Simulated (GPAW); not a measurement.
# AsP (puckered monolayer): changed settings of a GW run in GPAW

Aim: change inputs of a GW run on AsP (puckered monolayer) and see what moves.

Method: LDA and many-body steps on it, plane waves, in GPAW 26.7.0.

## Step 1: Set-up

The cell holds 4 atoms: 2 P and 2 As. Its edges and angles: a = 4.319 Å, b = 3.487 Å, c = 13.100 Å, α = 90.0°, β = 90.0°, γ = 90.0°. Vacuum lies along c.

Structure file:

```cif
data_structure
_symmetry_space_group_name_H-M 'P 1'
_symmetry_Int_Tables_number 1
_cell_length_a 4.3187
_cell_length_b 3.4867
_cell_length_c 13.1000
_cell_angle_alpha 90.000
_cell_angle_beta 90.000
_cell_angle_gamma 90.000
_cell_volume 197.26
loop_
_atom_site_label
_atom_site_type_symbol
_atom_site_fract_x
_atom_site_fract_y
_atom_site_fract_z
_atom_site_occupancy
P1 P 0.05487 0.00000 0.58159 1
As2 As 0.42103 0.50000 0.59124 1
As3 As 0.57897 0.50000 0.40876 1
P4 P 0.94513 0.00000 0.41841 1
```

The structure was relaxed with LDA. The runs that relaxed it are not among those shown.

## Step 2: Base

This step: GPAW 26.7.0; G0W0 on LDA, plane waves, PAW.

G0W0 replaces the xc potential by the self-energy, built once from these orbitals. Only a window of levels is corrected, while the sums run over the empty bands that the input names.

run.py

```python
import json
import numpy as np
from gpaw.mpi import world
from gpaw.response.g0w0 import G0W0

gw = G0W0('full.gpw',
    filename='gw',
    kpts=[0, 10],
    bands=(8, 12),
    ecut=18,
    nbands=34,
    truncation='2D',
    integrate_gamma='sphere',
    q0_correction=True,
    frequencies={'type': 'nonlinear', 'domega0': 0.15, 'omega2': 15.0},
    eta=0.1,
    nblocksmax=True)
gw.calculate()
res = {mode: {k: v for k, v in r.items() if k != 'sigma_eskwn'}
       for mode, r in gw.all_results.items()}

if world.rank == 0:
    with open('result.json', 'w') as f:
        json.dump(res, f, default=lambda x: x.tolist())
```

Command:

```sh
$ mpirun -n 8 gpaw python run.py
```

Numbers of over 12 decimals in the logs are rounded to 6 here.

The program printed:

```text
Using integrator: PointIntegrator
NonLinearFrequencyDescriptor(from 0.000 to 29.313 eV, 109 points)
Nonperiodic BCs:  [False False  True]
Using integrator: PointIntegrator
NonLinearFrequencyDescriptor(from 0.000 to 29.313 eV, 109 points)
Nonperiodic BCs:  [False False  True]
Applying analytical 2D correction to W:
    Evaluating Gamma point contribution to W on a 17x15x1 grid
  ___  _ _ _
 |   || | | |
 | | || | | |
 |__ ||_____|
 |___|

BZ k-points: Symmetries present (total): 4

  [... matrices ...]
48 k-points: 6 x 8 x 1 Monkhorst-Pack grid + [1/12,1/16,0.000000]
20 k-points in the irreducible part of the Brillouin zone
       k-points in crystal coordinates                weights
   0:     0.00000000    0.00000000    0.00000000          1/48
   1:     0.00000000    0.12500000    0.00000000          2/48
   2:     0.00000000    0.25000000    0.00000000          2/48
   3:     0.00000000    0.37500000    0.00000000          2/48
   4:     0.00000000    0.50000000    0.00000000          1/48
   5:     0.16666667    0.00000000    0.00000000          2/48
   6:     0.16666667    0.12500000    0.00000000          4/48
   7:     0.16666667    0.25000000    0.00000000          4/48
   8:     0.16666667    0.37500000    0.00000000          4/48
   9:     0.16666667    0.50000000    0.00000000          2/48
          ...
  19:     0.50000000    0.50000000    0.00000000          1/48

Distributing spins, k-points and bands (1 x 2 x 4) over 2 processes
Number of blocks: 4

Quasi particle states:
k-points (IBZ indices): [0, 10]
Band range: (8, 12)
  [... matrices ...]
Computational parameters:
Plane wave cut-off: 18 eV
Number of bands: 34
Coulomb cutoff: 2D
Broadening: 0.1 eV

fxc modes: GW
Kernel: RPA
Using full-frequency real axis integration
Summing all q:

Calculating screened Coulomb potential
2D Coulomb truncation
NonLinearFrequencyDescriptor(from 0.000 to 29.313 eV, 109 points)
Removing empty qpoint cache files...

Calculating chi0 body with:
    Ground state adapter containing:
    Number of spins: 1
    Number of kpoints: 48
    Number of irreducible kpoints: 20
    Number of completely occupied states: 10
    Number of partially occupied states: 10
    Occupied states memory: 4.6142578125 M / cpu

    Linear response parametrization:
    q_c: [1.3877787807814457e-17, 0.0, 0.0]
    Number of frequency points: 109
    Planewave cutoff: 18.0
    Number of bands: 34
    Number of planewaves: 33
    Broadening (eta): 0.1
    comm.size: 8
    kncomm.size: 2
    blockcomm.size: 4

    Memory estimate of potentially large arrays:
        chi0_wGG: 0.452808 M / cpu
Integrating chi0 body.

Symmetries of q_c:
    Direct symmetries (Uq -> q): 4
    Indirect symmetries (TUq -> q): 0
In total 4 allowed symmetries.

  [... matrices ...]
20 groups of equivalent kpoints. 58.333333% reduction.

Integral kind: spectral function
Integrating chi0 head and wings.

Symmetries of q_c:
    Direct symmetries (Uq -> q): 4
    Indirect symmetries (TUq -> q): 0
In total 4 allowed symmetries.

  [... matrices ...]
20 groups of equivalent kpoints. 58.333333% reduction.

Integral kind: spectral function wings

Calculating chi0 body with:
    Ground state adapter containing:
    Number of spins: 1
    Number of kpoints: 48
    Number of irreducible kpoints: 20
    Number of completely occupied states: 10
    Number of partially occupied states: 10
    Occupied states memory: 4.6142578125 M / cpu

[... the further q-points ...]

Results:
f:      Occupation numbers
eps:     KS-eigenvalues [eV]
vxc:     KS vxc [eV]
exx:     Exact exchange [eV]
sigma:   Self-energies [eV]
dsigma:  Self-energy derivatives
Z:       Renormalization factors
qp:      QP-energies [eV]

k-point 0 (0): (0.000, 0.000, 0.000)                GW
band       f     eps     vxc     exx   sigma  dsigma       Z      qp
                                                                   GW
   8   1.000  -1.840 -15.054 -16.481   2.231  -0.388   0.720  -1.261
   9   1.000  -0.316 -14.565 -15.677   1.889  -0.380   0.725   0.247
  10   0.000   0.209 -11.263  -7.665  -2.032  -0.386   0.722   1.339
  11   0.000   1.340 -12.255  -7.726  -2.479  -0.381   0.724   2.825

k-point 1 (10): (0.333, 0.000, 0.000)                GW
band       f     eps     vxc     exx   sigma  dsigma       Z      qp
                                                                   GW
   8   1.000  -2.014 -15.086 -16.555   2.279  -0.387   0.721  -1.430
   9   1.000  -0.077 -14.744 -15.463   1.652  -0.368   0.731   0.605
  10   0.000   0.897 -14.375 -10.086  -2.061  -0.377   0.726   2.516
  11   0.000   1.442 -12.087  -7.981  -2.268  -0.406   0.711   2.749
```

The job ended after 32 s (8 MPI ranks of Arm Neoverse V1, shared host; peak memory 2.3 GiB; 4.3 min of CPU time).

This step gave:

* G0W0 gap on the points computed: 0.7345 eV
* least direct G0W0 gap on the computed points: 1.092 eV
* Z at the valence top: 0.7312
* Z at the conduction bottom: 0.7217
* starting gap on the mesh: 0.2864 eV
* k of the valence top: 0.3333, 0, 0
* k of the conduction bottom: 0, 0, 0

The gap on the mesh goes from 0.29 eV to 0.73 eV, a correction of +0.45 eV.

## Step 3: Unknown treatment of q = 0

run.py, as its differences from that of step 2:

```diff
@@ -9,6 +9,6 @@
     bands=(8, 12),
-    ecut=18,
-    nbands=34,
+    ecut=24,
+    nbands=52,
     truncation='2D',
-    integrate_gamma='sphere',
+    integrate_gamma='analytic',
     q0_correction=True,
```

Command:

```sh
$ mpirun -n 8 gpaw python run.py
```

The program printed:

```text

--- the script ended with ---
KeyError: 'analytic'
```

The job ended after 12 s (8 MPI ranks; peak memory 0.94 GiB).

The run stopped with an error after 12 s.

The fault put into this input: unknown treatment of q = 0.

## Step 4: The runs together

Times are wall times on 8 MPI ranks of Arm Neoverse V1, shared host, good to a factor of about two.

| run | mesh | bands | screening cutoff (eV) | DFT gap (eV) | gap on the mesh (eV) | direct (eV) | time |
| --- | --- | --- | --- | --- | --- | --- | --- |
| base | 6×8×1 | 34 | 18 | 0.286 | 0.734 | 1.092 | 32 s |

## Step 5: Outcome

```json
{
 "base": "0.734 eV",
 "known limits": "not at the basis limit; no spin-orbit coupling"
}
```

What this shows: Bands and cutoff are finite, so the gap is not at the basis limit. The miss can reach some tenths of an eV and take either sign; the mesh is an error of its own. These stock PAW sets were not made for GW; the filled d or f shell of As lies in the frozen core, which bears on start and correction. In the G0W0 run levels were corrected at 2 k points alone, so a gap called «on the mesh» is the least over those, and an edge elsewhere would be missed. Mesh or cutoff lie under what a gap needs, so these runs test behaviour and cost; their gaps are not to be quoted. The many-body steps are scalar-relativistic: spin-orbit coupling is not in them.

[Paths, hosts, dates, memory and timing lines, banners, echoed tables and standing remarks are left out of the program output.]

[Logs are printed without paths, hosts, clocks, repeated set-up lines and the standing remarks that a program may print on its own settings, such as how far it seeks lower states.]

[Runs of the session that timed out or met a known fault of the program may be left out.]

[Hosts, paths, dates, database ids (printed as entryN), source tags and the programs' standing remarks are cut or masked in the printed files.]
